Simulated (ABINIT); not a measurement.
## Quasiparticle gap of CaSnF4 (P4/mmm) in ABINIT

How does a plane-wave GW calculation on CaSnF4 (P4/mmm) run from the first input to the gap?

Main program and level: ABINIT 10.8.3; PBEsol and many-body steps on it, plane waves.

## (1) The starting structure

The structure is tetragonal, space group P4/mmm (No. 123). Conventional cell: a = 4.005 Å, b = 4.005 Å, c = 5.780 Å, α = 90.00°, β = 90.00°, γ = 90.00°. Ca has 8 F at 2.42 Å nearest. Nearest to Sn lie 8 F at 2.52 Å. Nearest to F lie 2 Ca at 2.42 Å and 2 Sn at 2.52 Å. Farther neighbours and most contacts between anions are not listed.

The cell and positions are those that the Materials Project relaxed with its own functionals (PBE, PBE+U or r2SCAN), kept fixed.

## (2) Ground state

This step: ABINIT 10.8.3; DFT, PBEsol with spin-orbit coupling, plane waves, norm-conserving pseudopotentials.

The ground-state density comes first.

The input, run.abi:

```
acell 3*1.0 Angstrom
rprim 
  4.004548000000 0.000000000000 0.000000000000
  0.000000000000 4.004548000000 0.000000000000
  0.000000000000 0.000000000000 5.780467000000
ntypat 3
znucl 20 50 9
natom 6
typat 1 2 3 3 3 3
xred 
  0.000000000000 0.000000000000 0.500000000000
  0.500000000000 0.500000000000 0.000000000000
  0.500000000000 0.000000000000 0.265738000000
  0.500000000000 0.000000000000 0.734262000000
  0.000000000000 0.500000000000 0.734262000000
  0.000000000000 0.500000000000 0.265738000000
pp_dirpath "pseudos"
pseudos "Ca.upf, Sn.upf, F.upf"
ecut 38
nspinor 2
ngkpt 4 4 4
nshiftk 1
shiftk 0 0 0
kptopt 1
chksymbreak 0
nband 74
occopt 1
tolvrs 1e-10
nstep 60
prtwf 0
optforces 0
optstress 0
indata_prefix "in"
outdata_prefix "out"
tmpdata_prefix "tmp"
```

Launch:

```
$ OMP_NUM_THREADS=1 mpirun -n 4 abinit run.abi > log
```

Numbers of over 12 decimals in the logs are rounded to 6 here.

Log:

```text
.Version 10.8.3 of ABINIT. v10.8.2 released Aug 2026.

 Symmetries : space group P4/m m m (#123); Bravais tP (primitive tetrag.)
================================================================================
 Values of the parameters that define the memory need of the present run
     intxc =       0    ionmov =       0      iscf =       7    lmnmax =      17
     lnmax =      17     mgfft =      64  mpssoang =       5    mqgrid =    3032
     natom =       6  nloc_mem =       1    nspden =       1   nspinor =       2
    nsppol =       1      nsym =      16    n1xccc =    2501    ntypat =       3
    occopt =       1   xclevel =       2
-    mband =          74        mffmem =           1         mkmem =           5
       mpw =        7027          nfft =      129600          nkpt =          18
================================================================================
  Rough estimation (10% accuracy) of disk space for files :
================================================================================

--------------------------------------------------------------------------------
------------- Echo of variables that govern the present computation ------------
--------------------------------------------------------------------------------
 -outvars: echo values of preprocessed input variables --------
            acell      1.8897261259E+00  1.8897261259E+00  1.8897261259E+00 Bohr

      chksymbreak           0
             ecut      3.80000000E+01 Hartree
-          fftalg         312

              ixc     -116133
              kpt      0.00000000E+00  0.00000000E+00  0.00000000E+00
                       2.50000000E-01  0.00000000E+00  0.00000000E+00
                       5.00000000E-01  0.00000000E+00  0.00000000E+00
                       2.50000000E-01  2.50000000E-01  0.00000000E+00
                       5.00000000E-01  2.50000000E-01  0.00000000E+00
                       5.00000000E-01  5.00000000E-01  0.00000000E+00
                       0.00000000E+00  0.00000000E+00  2.50000000E-01
                       2.50000000E-01  0.00000000E+00  2.50000000E-01
                       5.00000000E-01  0.00000000E+00  2.50000000E-01
   [... 7 further rows ...]
                       5.00000000E-01  2.50000000E-01  5.00000000E-01
                       5.00000000E-01  5.00000000E-01  5.00000000E-01
         kptrlatt        4    0    0      0    4    0      0    0    4
          kptrlen      3.02699959E+01
P           mkmem           5
            natom           6
            nband          74
            ngfft          45      45      64
             nkpt          18
          nspinor           2
            nstep          60
             nsym          16
           ntypat           3
              occ      1.000000  1.000000  1.000000  1.000000  1.000000  1.000000
                       1.000000  1.000000  1.000000  1.000000  1.000000  1.000000
                       1.000000  1.000000  1.000000  1.000000  1.000000  1.000000
                       1.000000  1.000000  1.000000  1.000000  1.000000  1.000000
                       1.000000  1.000000  1.000000  1.000000  1.000000  1.000000
                       1.000000  1.000000  1.000000  1.000000  1.000000  1.000000
                       1.000000  1.000000  1.000000  1.000000  1.000000  1.000000
                       1.000000  1.000000  1.000000  1.000000  1.000000  1.000000
                       1.000000  1.000000  1.000000  1.000000  1.000000  1.000000
                       1.000000  1.000000  1.000000  1.000000  1.000000  1.000000
                       0.000000  0.000000  0.000000  0.000000  0.000000  0.000000
                       0.000000  0.000000  0.000000  0.000000  0.000000  0.000000
                       0.000000  0.000000
        optforces           0
        optstress           0
            prtwf           0
            rprim      4.0045480000E+00  0.0000000000E+00  0.0000000000E+00
[...]
spgroup         123

           tolvrs      1.00000000E-10

             xred      0.0000000000E+00  0.0000000000E+00  5.0000000000E-01
[...]
znucl       20.00000   50.00000    9.00000

================================================================================

 chkinp: Checking input parameters for consistency.

================================================================================
== DATASET  1 ==================================================================
-   mpi_nproc: 4, omp_nthreads: 1 (-1 if OMP is not activated)

--- !DatasetInfo
iteration_state: {dtset: 1, }
dimensions: {natom: 6, nkpt: 18, mband: 74, nsppol: 1, nspinor: 2, nspden: 1, mpw: 7027, }
cutoff_energies: {ecut:  38.0, pawecutdg:  -1.0, }
electrons: {nelect:   6.00000000E+01, charge:   0.00000000E+00, occopt:   1.00000000E+00, tsmear:   1.00000000E-02, }

 Real(R)+Recip(G) space primitive vectors, cartesian coordinates (Bohr,Bohr^-1):
 R(1)=  7.5674990  0.0000000  0.0000000  G(1)=  0.1321441  0.0000000  0.0000000
 R(2)=  0.0000000  7.5674990  0.0000000  G(2)=  0.0000000  0.1321441  0.0000000
 R(3)=  0.0000000  0.0000000 10.9234995  G(3)=  0.0000000  0.0000000  0.0915458
 Unit cell volume ucvol=  6.2555649E+02 bohr^3
 Angles (23,13,12)=  9.00000000E+01  9.00000000E+01  9.00000000E+01 degrees

 getcut: wavevector=  0.0000  0.0000  0.0000  ngfft=  45  45  64
[...]
nproj     2     2     2     0
     spin-orbit psp
        nprojso     3     2     0
  pspatm : epsatm=    4.90055724
         --- l  ekb(1:nproj) -->
[...]
spin-orbit 1    0.008172    0.003044   -0.000076
  spin-orbit 2   -0.008307    0.000210
 pspatm: atomic psp has been read  and splines computed

   3.56884288E+03                                ecore*ucvol(ha*bohr**3)
--------------------------------------------------------------------------------

_setup2: Arith. and geom. avg. npw (full set) are    6997.016    6996.985

================================================================================

--- !BeginCycle
iteration_state: {dtset: 1, }
solver: {iscf: 7, nstep: 60, nline: 4, wfoptalg: 0, }
tolerances: {tolvrs: 1.00E-10, }

     iter   Etot(hartree)      deltaE(h)  residm     vres2
 ETOT  1  -357.94053283269    -3.579E+02 1.817E-01 1.149E+03
 ETOT  2  -358.34247491810    -4.019E-01 2.921E-02 6.228E+02
 ETOT  3  -358.58065839726    -2.382E-01 1.103E-02 8.109E+01
 ETOT  4  -358.59058998889    -9.932E-03 4.427E-03 4.926E+00
 ETOT  5  -358.59124338443    -6.534E-04 3.230E-03 1.219E+00
 ETOT  6  -358.59131325244    -6.987E-05 1.854E-03 1.403E-01
 ETOT  7  -358.59133154895    -1.830E-05 3.096E-03 1.123E-02
 ETOT  8  -358.59133200076    -4.518E-07 1.324E-03 8.681E-04
 ETOT  9  -358.59133203049    -2.972E-08 2.107E-03 5.035E-05
 ETOT 10  -358.59133203443    -3.945E-09 1.029E-03 4.274E-06
 ETOT 11  -358.59133203453    -9.919E-11 9.591E-04 2.271E-07
 ETOT 12  -358.59133203454    -3.524E-12 5.850E-04 1.331E-08
 ETOT 13  -358.59133203457    -3.632E-11 4.929E-04 6.294E-10
 ETOT 14  -358.59133203459    -1.364E-11 3.359E-04 1.630E-11

 At SCF step   14       vres2   =  1.63E-11 < tolvrs=  1.00E-10 =>converged.

--- !ResultsGS
iteration_state: {dtset: 1, }
comment   : Summary of ground state results
lattice_vectors:
- [  7.5674990,   0.0000000,   0.0000000, ]
- [  0.0000000,   7.5674990,   0.0000000, ]
- [  0.0000000,   0.0000000,  10.9234995, ]
lattice_lengths: [   7.56750,    7.56750,   10.92350, ]
lattice_angles: [ 90.000,  90.000,  90.000, ] # degrees, (23, 13, 12)
lattice_volume:   6.2555649E+02
convergence: {deltae: -1.364E-11, res2:  1.630E-11, residm:  3.359E-04, diffor:  0.000E+00, }
etotal    :  -3.58591332E+02
entropy   :   0.00000000E+00
fermie    :   1.21762314E-01
cartesian_stress_tensor: null
pressure_GPa: null
xred      :
- [  0.0000E+00,   0.0000E+00,   5.0000E-01, Ca]
- [  5.0000E-01,   5.0000E-01,   0.0000E+00, Sn]
- [  5.0000E-01,   0.0000E+00,   2.6574E-01,  F]
- [  5.0000E-01,   0.0000E+00,   7.3426E-01,  F]
- [  0.0000E+00,   5.0000E-01,   7.3426E-01,  F]
- [  0.0000E+00,   5.0000E-01,   2.6574E-01,  F]
cartesian_forces: null
force_length_stats: {min: null, max: null, mean: null, }

 Integrated electronic density in atomic spheres:
 ------------------------------------------------
 Atom  Sphere_radius  Integrated_density
[...]
================================================================================

 ----iterations are completed or convergence reached----

 Mean square residual over all n,k,spin=   16.454E-07; max=  33.588E-05
 reduced coordinates (array xred) for    6 atoms
[...]
0.500000000000      0.500000000000      0.000000000000
       0.500000000000      0.000000000000      0.265738000000
       0.500000000000      0.000000000000      0.734262000000
       0.000000000000      0.500000000000      0.734262000000
       0.000000000000      0.500000000000      0.265738000000
 rms dE/dt=  0.0000E+00; max dE/dt=  0.0000E+00; dE/dt below (all hartree)
    1       0.000000000000      0.000000000000      0.000000000000
    2       0.000000000000      0.000000000000      0.000000000000
    3       0.000000000000      0.000000000000      0.000000000000
    4       0.000000000000      0.000000000000      0.000000000000
    5       0.000000000000      0.000000000000      0.000000000000
    6       0.000000000000      0.000000000000      0.000000000000

 cartesian coordinates (angstrom) at end:
    1      0.000000     0.000000     2.890233
    2      2.002274     2.002274     0.000000
    3      2.002274     0.000000     1.536090
    4      2.002274     0.000000     4.244377
    5      0.000000     2.002274     4.244377
    6      0.000000     2.002274     1.536090
 length scales=  1.889726125908  1.889726125908  1.889726125908 bohr
              =  1.000000000000  1.000000000000  1.000000000000 angstroms
 prteigrs : about to open file out_EIG
 Fermi (or HOMO) energy (hartree) =   0.12176   Average Vxc (hartree)=  -0.36136
 Eigenvalues (hartree) for nkpt=  18  k points:
 kpt#   1, nband= 74, wtk=  0.01563, kpt=  0.0000  0.0000  0.0000 (reduced coord)
  -4.57422   -4.57422   -3.14534   -3.14534   -2.86621   -2.86621   -2.86594   -2.86594
  -1.28666   -1.28666   -0.68430   -0.68430   -0.68381   -0.68381   -0.67032   -0.67032
  -0.65754   -0.65754   -0.63226   -0.63226   -0.62995   -0.62995   -0.59773   -0.59773
  -0.59414   -0.59414   -0.59409   -0.59409   -0.59206   -0.59206   -0.58640   -0.58640
  -0.57678   -0.57678   -0.11055   -0.11055   -0.03470   -0.03470   -0.03447   -0.03447
  -0.02465   -0.02465   -0.02331   -0.02331   -0.02212   -0.02212    0.01662    0.01662
   0.02463    0.02463    0.02610    0.02610    0.02830    0.02830    0.02987    0.02987
   0.03376    0.03376    0.05677    0.05677    0.28442    0.28442    0.33814    0.33814
   0.34155    0.34155    0.35338    0.35338    0.38008    0.38008    0.38987    0.38987
   0.40640    0.40656
 prteigrs : prtvol=0 or 1, do not print more k-points.

--- !EnergyTerms
iteration_state     : {dtset: 1, }
comment             : Components of total free energy in Hartree
kinetic             :  1.54364736756746E+02
hartree             :  1.16946493498387E+02
xc                  : -5.57685702008433E+01
Ewald energy        : -2.03354893660438E+02
psp_core            :  5.70506888878758E+00
local_psp           : -3.63130657488139E+02
non_local_psp       : -1.33535098290862E+01
total_energy        : -3.58591332034587E+02
total_energy_eV     : -9.75776724045396E+03
band_energy         : -4.45487892502407E+01

== END DATASET(S) ==============================================================
================================================================================

 -outvars: echo values of variables after computation  --------
           etotal     -3.5859133203E+02
            nband          74
             nkpt          18
          spgroup         123
 [... the other variables as echoed above ...]

 Calculation completed.
```

Wall time 7.1 min (4 MPI ranks of Arm Neoverse V2, shared host); peak memory 0.69 GiB; 28 min of CPU time.

This step gave:

* total energy: -9757.7672 eV
* gap: 3.393 eV
* k of the valence top: 0.5, 0.5, 0.5
* k of the conduction bottom: 0, 0, 0.5
* least direct gap: 3.851 eV

The gap is indirect, with the least direct gap 0.46 eV higher.

(Part 1 of 3 ends here.)

[Paths, hosts, dates, memory and timing lines, banners, echoed tables and standing remarks are left out of the program output.]

[Logs are printed without paths, hosts, clocks, repeated set-up lines and the standing remarks that a program may print on its own settings, such as how far it seeks lower states.]

[Runs of the session that timed out or met a known fault of the program may be left out.]

[Hosts, paths, dates, database ids (printed as entryN), source tags and the programs' standing remarks are cut or masked in the printed files.]

[G0W0 gaps are taken among the corrected bands and points alone; a level outside them can change the order at an edge.]

[Where the unnamed code stands beside ABINIT at settings called matched, ABINIT's density can come from a denser mesh and the files from another edition; pairs whose starting gaps differed by over 0.03 eV were left out, so agreement reads better than it is.]
